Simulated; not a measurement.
# Gate voltage at the highest density: 1T-CdCl2 monolayer

A layer charged from one gate needs a voltage that grows with the carrier density; the slope is e over the total capacitance.

How it was computed: unnamed code, plane waves with PAW datasets (the program's set soft_2), PBE-D3(BJ); isolated slab, charged sheet 4 Å from the outer atoms behind model barriers, atoms held, Fermi-Dirac smearing of 0.02585 eV. The voltage is that of the gate against the layer's Fermi level, from the uncharged case, which has a gap of 3.99 eV.

```
  run  added electrons (10¹³ per cm²)  gate voltage (V)
run 1                           −1.00             −2.59
run 2                           −2.00             −3.21
run 3                           −4.00             −4.45
run 4                           −7.00             −6.29
run 5                          −11.00                 ?
```

**Question.** What value belongs in the row marked “?”, and how far can the other rows tell?

A least-squares line through the 4 rows shown has slope 0.6167 and intercept −1.9765; no row lies more than 0.01 V off it. The capacitance is 1.602/0.6167 = 2.60 µF/cm², against 2.21 µF/cm² for plates 4 Å apart in vacuum; it is the larger, as where the added charge has its centre outside the outer atoms (not examined here). The intercept is mostly the shift of the Fermi level from inside the gap to the band edge. At −11.00 it gives 0.6167 × (−11.00) + (−1.9765) = −8.76 V, beyond the rows fitted. Rounding and scatter of the rows alone allow about ±0.017 V there.

The run itself gives −8.73 V: a miss of +0.03 V, or 0.3 % of the value. The capacitance rises a little towards the highest density.

Caveats: The gates are model sheets, not atoms, and low densities sample few k-points.

Measured cost of this study's runs, whether or not they are used above (PBE-D3(BJ), CdCl2, 3 atoms, cutoff 420 eV), all on 4 threads of Arm Neoverse V2, shared host:

| run | charge | k-mesh | wall time |
| --- | --- | --- | --- |
| cell relaxation | 0 | 12×12×1 | 21 s |
| SCF, bands and DOS | 0 | 42×42×1 | 51 s |
| SCF and bands | +0.012826 | 42×42×1 | 55 s |
| SCF and bands | +0.025651 | 42×42×1 | 65 s |
| SCF and bands | +0.051303 | 42×42×1 | 78 s |
| SCF and bands | +0.08978 | 42×42×1 | 76 s |
| SCF and bands | +0.141083 | 42×42×1 | 81 s |
| SCF, bands and DOS | -0.025651 | 42×42×1 | 61 s |
| SCF, bands and DOS | -0.076954 | 42×42×1 | 60 s |

[Logs are printed without paths, hosts, clocks, repeated set-up lines and the standing remarks that a program may print on its own settings, such as how far it seeks lower states.]
